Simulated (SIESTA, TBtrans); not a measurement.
# Transport through 5 layers of LiF(001) between Fe(100) leads (relaxed at zero bias, lead layers held)

A study of how the conductance of 5 layers of LiF(001) between Fe(100) leads (relaxed at zero bias, lead layers held) changes with the level of theory. The current runs along the third cell vector; the first and last atoms are layers of the leads.

Method: PBE, numerical atomic orbitals (DZP), PseudoDojo norm-conserving files converted to PSML; other levels are named step by step, in the first sound run; inputs show where later runs differ, in SIESTA 5.4.2 and TBtrans 5.4.2.

## Step 1: The structure

The cell holds 27 atoms: 17 Fe, 5 F and 5 Li. Cell: a = 2.830 Å, b = 2.830 Å, c = 35.160 Å, α = 90.0°, β = 90.0°, γ = 90.0°. Regions: left electrode layer, 6 atoms (6 Fe); scattering region, 15 atoms (5 Fe, 5 F and 5 Li); right electrode layer, 6 atoms (6 Fe). The structure's axis is c.

## Step 2: Relaxation with the leads held

The cell was put together by a script, and a conductance hangs on how the channel binds, so the channel relaxes first, in a cell of fixed length. The input lists the atoms that are held; the electrode layers are among them, since they must match the electrode run.

RELAX.fdf reads:

```
SystemLabel RELAX
NumberOfAtoms 27
NumberOfSpecies 3
%block ChemicalSpeciesLabel
  1 26 Fe
  2 9 F
  3 3 Li
%endblock ChemicalSpeciesLabel
LatticeConstant 1.0 Ang
%block LatticeVectors
  2.830000 0.000000 0.000000
  0.000000 2.830000 0.000000
  0.000000 0.000000 35.160000
%endblock LatticeVectors
AtomicCoordinatesFormat Ang
%block AtomicCoordinatesAndAtomicSpecies
  0.000000 0.000000 0.707500 1
  1.415000 1.415000 2.122500 1
  0.000000 0.000000 3.537500 1
  1.415000 1.415000 4.952500 1
  0.000000 0.000000 6.367500 1
  1.415000 1.415000 7.782500 1
  0.000000 0.000000 9.197500 1
  1.415000 1.415000 10.612500 1
  1.415000 1.415000 12.812500 2
  0.000000 0.000000 12.812500 3
  0.000000 0.000000 14.842500 2
  1.415000 1.415000 14.842500 3
  1.415000 1.415000 16.872500 2
  0.000000 0.000000 16.872500 3
  0.000000 0.000000 18.902500 2
  1.415000 1.415000 18.902500 3
  1.415000 1.415000 20.932500 2
  0.000000 0.000000 20.932500 3
  1.415000 1.415000 23.132500 1
  0.000000 0.000000 24.547500 1
  1.415000 1.415000 25.962500 1
  0.000000 0.000000 27.377500 1
  1.415000 1.415000 28.792500 1
  0.000000 0.000000 30.207500 1
  1.415000 1.415000 31.622500 1
  0.000000 0.000000 33.037500 1
  1.415000 1.415000 34.452500 1
%endblock AtomicCoordinatesAndAtomicSpecies
%block DM.InitSpin
  1 2.50
  2 2.50
  3 2.50
  4 2.50
  5 2.50
  6 2.50
  7 2.50
  8 2.50
  19 2.50
  20 2.50
  21 2.50
  22 2.50
  23 2.50
  24 2.50
  25 2.50
  26 2.50
  27 2.50
%endblock DM.InitSpin
XC.Functional GGA
XC.Authors PBE
PAO.BasisSize DZP
PAO.EnergyShift 0.01 Ry
PAO.SplitNorm 0.15
Mesh.Cutoff 200 Ry
ElectronicTemperature 1200 K
Spin polarized
MaxSCFIterations 100
SCF.MustConverge false
SCF.DM.Tolerance 0.001
SCF.H.Tolerance 0.01 eV
SCF.Mixer.Method Pulay
SCF.Mixer.Weight 0.1
SCF.Mixer.History 8
WriteMullikenPop 1
PAO.Polarization.NonPerturbative true
%block kgrid.MonkhorstPack
  4 0 0 0.0
  0 4 0 0.0
  0 0 1 0.0
%endblock kgrid.MonkhorstPack
Diag.ParallelOverK true
MD.TypeOfRun Broyden
MD.Steps 14
MD.MaxForceTol 0.1 eV/Ang
MD.MaxDispl 0.15 Ang
Geometry.Must.Converge false
WriteForces true
WriteMDXmol true
%block Geometry.Constraints
  atom [1 -- 6]
  atom [22 -- 27]
%endblock Geometry.Constraints
```

On the command line:

```sh
$ OMP_NUM_THREADS=1 mpirun -n 4 siesta RELAX.fdf > relax.out
```

Output:

```text
[set-up: chosen lines alone; mixer, timer, moment and ruler lines and repeats of a warning are left out throughout]
                           *  WELCOME TO SIESTA  *
reinit: Reading from file RELAX.fdf
reinit: System Label: RELAX
Semicore shell(s) with  8 electrons included in the valence for Fe
Semicore shell(s) with  2 electrons included in the valence for Li
%block PAO.Basis                 # Define Basis set
# WARNING: This information might be incomplete!
Fe                    5                    # Species label, number of l-shells
 n=3   0   1                         # n, l, Nzeta
   2.379
   1.000
 n=4   0   2                         # n, l, Nzeta
   6.575      4.796
   1.000      1.000
 n=3   1   1                         # n, l, Nzeta
   2.635
   1.000
 n=4   1   1                         # n, l, Nzeta
   6.575
   1.000
 n=3   2   2                         # n, l, Nzeta
   4.098      2.575
   1.000      1.000
F                     3                    # Species label, number of l-shells
 n=2   0   2                         # n, l, Nzeta
   3.215      2.050
   1.000      1.000
 n=2   1   2                         # n, l, Nzeta
   3.929      2.489
   1.000      1.000
 n=3   2   1                         # n, l, Nzeta
   3.929
   1.000
Li                    3                    # Species label, number of l-shells
 n=1   0   1                         # n, l, Nzeta
   2.447
   1.000
 n=2   0   2                         # n, l, Nzeta
   8.986      6.783
   1.000      1.000
 n=2   1   1                         # n, l, Nzeta
   8.986
   1.000
%endblock PAO.Basis
siesta: System type = bulk
initatomlists: Number of atoms, orbitals, and projectors:     27   418   411
redata: Spin configuration                          = collinear
redata: Mesh Cutoff                                 =   200.0000 Ry
redata: Max. number of SCF Iter                     =      100
Total number of electrons:   322.000000
siesta: k-grid: Number of k-points = 11
  [ 1 -- 6 ]
  [ 22 -- 27 ]
                        Begin Broyden opt. move =      0
Attempting to read DM from file... Failed...
InitMesh: MESH = 30 x 30 x 300 = 270000
InitMesh: Mesh cutoff (required, used) =   200.000   201.209 Ry
[...]
iscf     Eharris(eV)        E_KS(eV)     FreeEng(eV)     dDmax    Ef(eV) dHmax(eV)
   scf:    1   -61647.239100   -62113.139064   -62113.952715  0.512726 -2.325435108.597733
   scf:    2   112793.909874    -5541.679854    -5542.421763  1.098214 -4.780724**********
   scf:    3   -18946.109790   -57383.010241   -57383.993823  1.080385 -3.301190717.794753
   scf:    4   -62164.924721   -62013.923684   -62014.705016  0.658301 -3.337603111.482103
   scf:    5   -62134.500196   -62253.845612   -62254.527404  0.354039 -3.429108 51.692788
   scf:    6   -61967.124168   -62174.390899   -62175.091221  0.125274 -3.511980113.701229
   scf:    7   -62209.341229   -62279.093421   -62279.826018  0.324071 -4.088074 32.838687
   scf:    8   -62259.378362   -62290.425659   -62291.139470  0.278576 -4.423878 26.694219
   scf:    9   -62302.665276   -62307.631904   -62308.332724  0.146126 -4.528844  7.659191
   scf:   10   -62299.873337   -62307.302166   -62308.010174  0.059014 -4.560100  7.995711
   scf:   11   -62304.655356   -62308.767762   -62309.449478  0.039508 -4.846630 11.620235
   scf:   12   -62294.573353   -62303.188303   -62303.891185  0.052441 -4.800545 21.746434
[... 141 or more further cycles, with the geometry moves between them ...]
   scf:   13   -62311.083327   -62311.032721   -62311.683609  0.003402 -5.226860  1.597964
   scf:   14   -62311.005967   -62311.059707   -62311.715105  0.009878 -5.207026  0.769145
   scf:   15   -62311.068101   -62311.069281   -62311.723086  0.003683 -5.211229  0.169184
   scf:   16   -62311.067639   -62311.069201   -62311.723299  0.001251 -5.209470  0.155060
   scf:   17   -62311.068551   -62311.069516   -62311.723283  0.000590 -5.207971  0.092340
   scf:   18   -62311.068923   -62311.069673   -62311.723659  0.000578 -5.204645  0.090403
   scf:   19   -62311.070014   -62311.069979   -62311.723911  0.000407 -5.202124  0.023446
   scf:   20   -62311.070035   -62311.070033   -62311.723894  0.000182 -5.202751  0.048909
   scf:   21   -62311.069912   -62311.069988   -62311.723917  0.000149 -5.202192  0.015305
   scf:   22   -62311.069974   -62311.069983   -62311.723919  0.000025 -5.202204  0.013825
   scf:   23   -62311.070024   -62311.070006   -62311.723919  0.000048 -5.202344  0.010045
   scf:   24   -62311.069965   -62311.069986   -62311.723921  0.000052 -5.202225  0.007323
SCF Convergence by DM+H criterion
max |DM_out - DM_in|         :     0.0000518260
max |H_out - H_in|      (eV) :     0.0073225367
SCF cycle converged after 24 iterations
[...]
siesta: E_KS(eV) =           -62311.0700
[...]
Max    0.088789    constrained
[...]
outcoor: Relaxed atomic coordinates (Ang):
[...]
siesta: Final energy (eV):
siesta:  Band Struct. =  -11261.013118
siesta:       Kinetic =   29619.302142
siesta:       Hartree =   99764.967185
siesta:         Edftu =       0.000000
siesta:       Eso     =       0.000000
siesta:    Ext. field =       0.000000
siesta:         Exch. =   -8725.012602
siesta:         Corr. =    -500.202116
siesta:     Bulk bias =       0.000000
siesta:   Exch.-corr. =   -9225.214718
siesta:  Ion-electron = -230992.263634
siesta:       Ion-ion =   48522.139039
siesta:       Ekinion =       0.000000
siesta: D3 dispersion =       0.000000
siesta:         Total =  -62311.069986
siesta:         Fermi =      -5.202225
siesta: Atomic forces (eV/Ang):
siesta:      1   -0.000000    0.000000   -0.019480
siesta:      2    0.000000    0.000000    0.049544
siesta:      3   -0.000000   -0.000000   -0.006205
siesta:      4   -0.000000    0.000000    0.030713
siesta:      5   -0.000000    0.000000   -0.205887
siesta:      6    0.000000    0.000000   -0.189412
siesta:      7   -0.000000    0.000000    0.018099
siesta:      8   -0.000000    0.000000   -0.059166
siesta:      9   -0.000000   -0.000000   -0.024233
siesta:     10    0.000000    0.000000    0.006648
siesta:     11   -0.000000   -0.000000    0.015788
siesta:     12   -0.000000   -0.000000    0.057188
siesta:     13   -0.000000    0.000000   -0.001262
siesta:     14    0.000000    0.000000   -0.000138
siesta:     15   -0.000000    0.000000   -0.018310
siesta:     16    0.000000   -0.000000   -0.056137
siesta:     17   -0.000000   -0.000000    0.015194
siesta:     18    0.000000    0.000000   -0.007030
siesta:     19    0.000000    0.000000    0.088789
siesta:     20   -0.000000    0.000000    0.000396
siesta:     21   -0.000000    0.000000    0.041631
siesta:     22   -0.000000   -0.000000    0.248723
siesta:     23    0.000000    0.000000    0.007788
siesta:     24    0.000000   -0.000000    0.015307
siesta:     25   -0.000000    0.000000   -0.040807
siesta:     26   -0.000000    0.000000    0.021753
siesta:     27    0.000000   -0.000000   -0.012083
siesta: ----------------------------------------
siesta:    Tot   -0.000000    0.000000   -0.022593
[...]
WARNING: BASIS_ENTHALPY and BASIS_HARRIS_ENTHALPY files are deprecated. They will be removed in future releases.
[...]
Mulliken Atomic Populations:
Atom #   charge [q] valence [e]      Sz [e]  Species
     1    -0.000841   16.000841    2.202295  Fe
     2     0.000781   15.999219    2.202393  Fe
     3    -0.001798   16.001798    2.190412  Fe
     4     0.001190   15.998810    2.189321  Fe
     5    -0.008430   16.008430    2.175007  Fe
     6     0.028093   15.971907    2.367037  Fe
     7    -0.182713   16.182713    2.293076  Fe
     8     0.335269   15.664731    2.990202  Fe
     9    -0.342561    7.342561    0.022717  F
    10     0.154682    2.845318   -0.046415  Li
    11    -0.399668    7.399668    0.000401  F
    12     0.421394    2.578606    0.005345  Li
    13    -0.402411    7.402411    0.000009  F
    14     0.391028    2.608972    0.002092  Li
    15    -0.399713    7.399713    0.000403  F
    16     0.421243    2.578757    0.005398  Li
    17    -0.342742    7.342742    0.022822  F
    18     0.155121    2.844879   -0.045952  Li
    19     0.334529   15.665471    2.990875  Fe
    20    -0.180602   16.180602    2.300734  Fe
    21     0.028333   15.971667    2.365366  Fe
    22    -0.011653   16.011653    2.161442  Fe
    23     0.002406   15.997594    2.190060  Fe
    24    -0.001968   16.001968    2.190908  Fe
    25     0.000838   15.999162    2.204123  Fe
    26    -0.000618   16.000618    2.202726  Fe
    27     0.000813   15.999187    2.195848  Fe
-------------------------------------------
 Total    -0.000000               39.378647
[...]
Job completed
Job completed
```

The job ended after 7.4 min (4 MPI ranks of Arm Neoverse V2, shared host; peak memory 1.2 GiB).

Relaxation path:

| step | energy less that of the first step (eV) |
| --- | --- |
| 1 | 0.0000 |
| 2 | -0.0384 |
| 3 | -0.0664 |

The atoms that moved most (Å):

| atom | dx | dy | dz | length |
| --- | --- | --- | --- | --- |
| Fe19 | 0.000 | 0.000 | 0.047 | 0.047 |
| Fe8 | 0.000 | 0.000 | -0.047 | 0.047 |
| F17 | 0.000 | 0.000 | -0.037 | 0.037 |
| F9 | 0.000 | 0.000 | 0.037 | 0.037 |
| Li10 | 0.000 | 0.000 | -0.018 | 0.018 |
| Li18 | 0.000 | 0.000 | 0.018 | 0.018 |
| Fe7 | 0.000 | 0.000 | 0.015 | 0.015 |
| Fe20 | 0.000 | 0.000 | -0.015 | 0.015 |

The relaxed structure:

```cif
data_structure
_symmetry_space_group_name_H-M 'P 1'
_symmetry_Int_Tables_number 1
_cell_length_a 2.8300
_cell_length_b 2.8300
_cell_length_c 35.1600
_cell_angle_alpha 90.000
_cell_angle_beta 90.000
_cell_angle_gamma 90.000
_cell_volume 281.59
loop_
_atom_site_label
_atom_site_type_symbol
_atom_site_fract_x
_atom_site_fract_y
_atom_site_fract_z
_atom_site_occupancy
Fe1 Fe 0.00000 0.00000 0.02012 1
Fe2 Fe 0.50000 0.50000 0.06037 1
Fe3 Fe 0.00000 0.00000 0.10061 1
Fe4 Fe 0.50000 0.50000 0.14086 1
Fe5 Fe 0.00000 0.00000 0.18110 1
Fe6 Fe 0.50000 0.50000 0.22135 1
Fe7 Fe 0.00000 0.00000 0.26203 1
Fe8 Fe 0.50000 0.50000 0.30051 1
F9 F 0.50000 0.50000 0.36545 1
Li10 Li 0.00000 0.00000 0.36390 1
F11 F 0.00000 0.00000 0.42218 1
Li12 Li 0.50000 0.50000 0.42226 1
F13 F 0.50000 0.50000 0.47988 1
Li14 Li 0.00000 0.00000 0.47987 1
F15 F 0.00000 0.00000 0.53757 1
Li16 Li 0.50000 0.50000 0.53749 1
F17 F 0.50000 0.50000 0.59430 1
Li18 Li 0.00000 0.00000 0.59586 1
Fe19 Fe 0.50000 0.50000 0.65927 1
Fe20 Fe 0.00000 0.00000 0.69774 1
Fe21 Fe 0.50000 0.50000 0.73874 1
Fe22 Fe 0.00000 0.00000 0.77865 1
Fe23 Fe 0.50000 0.50000 0.81890 1
Fe24 Fe 0.00000 0.00000 0.85914 1
Fe25 Fe 0.50000 0.50000 0.89939 1
Fe26 Fe 0.00000 0.00000 0.93963 1
Fe27 Fe 0.50000 0.50000 0.97988 1
```

Numbers from this step:

* free energy: -62311.7239 eV
* Fermi energy: -5.202 eV
* orbitals: 418
* largest force component on a free atom: 0.08879 eV/Å
* geometry steps: 4

Mulliken moment by element, in μB:

| element | atoms | mean | spread (r.m.s.) | least | largest |
| --- | --- | --- | --- | --- | --- |
| Fe | 17 | 2.32 | 0.25 | 2.16 | 2.99 |
| F | 5 | 0.01 | 0.01 | 0.00 | 0.02 |
| Li | 5 | -0.02 | 0.02 | -0.05 | 0.01 |

The atoms farthest from the mean of their element:

| atom | x, y, z (Å) | Mulliken moment (μB) |
| --- | --- | --- |
| Fe19 | 1.41, 1.42, 23.18 | 2.99 |
| Fe8 | 1.42, 1.42, 10.57 | 2.99 |
| Fe22 | 0.00, 0.00, 27.38 | 2.16 |
| Fe5 | 0.00, 0.00, 6.37 | 2.17 |
| Fe4 | 1.42, 1.42, 4.95 | 2.19 |
| Fe23 | 1.42, 1.42, 28.79 | 2.19 |
| Fe24 | 0.00, 0.00, 30.21 | 2.19 |
| Fe3 | 0.00, 0.00, 3.54 | 2.19 |

The path lists 3 of the run's 4 geometries; the energy of the last one is missing from the table. From the first geometry to the last the energy changes by -0.0714 eV.

(Part 1 of 5 ends here.)

[Logs are printed without paths, hosts, clocks, repeated set-up lines and the standing remarks that a program may print on its own settings, such as how far it seeks lower states.]

[Hosts, paths, dates, database ids (printed as entryN), source tags and the programs' standing remarks are cut or masked in the printed files.]

[The hand estimate by Mott's formula is printed only where it lies within 25 % of the full integral.]
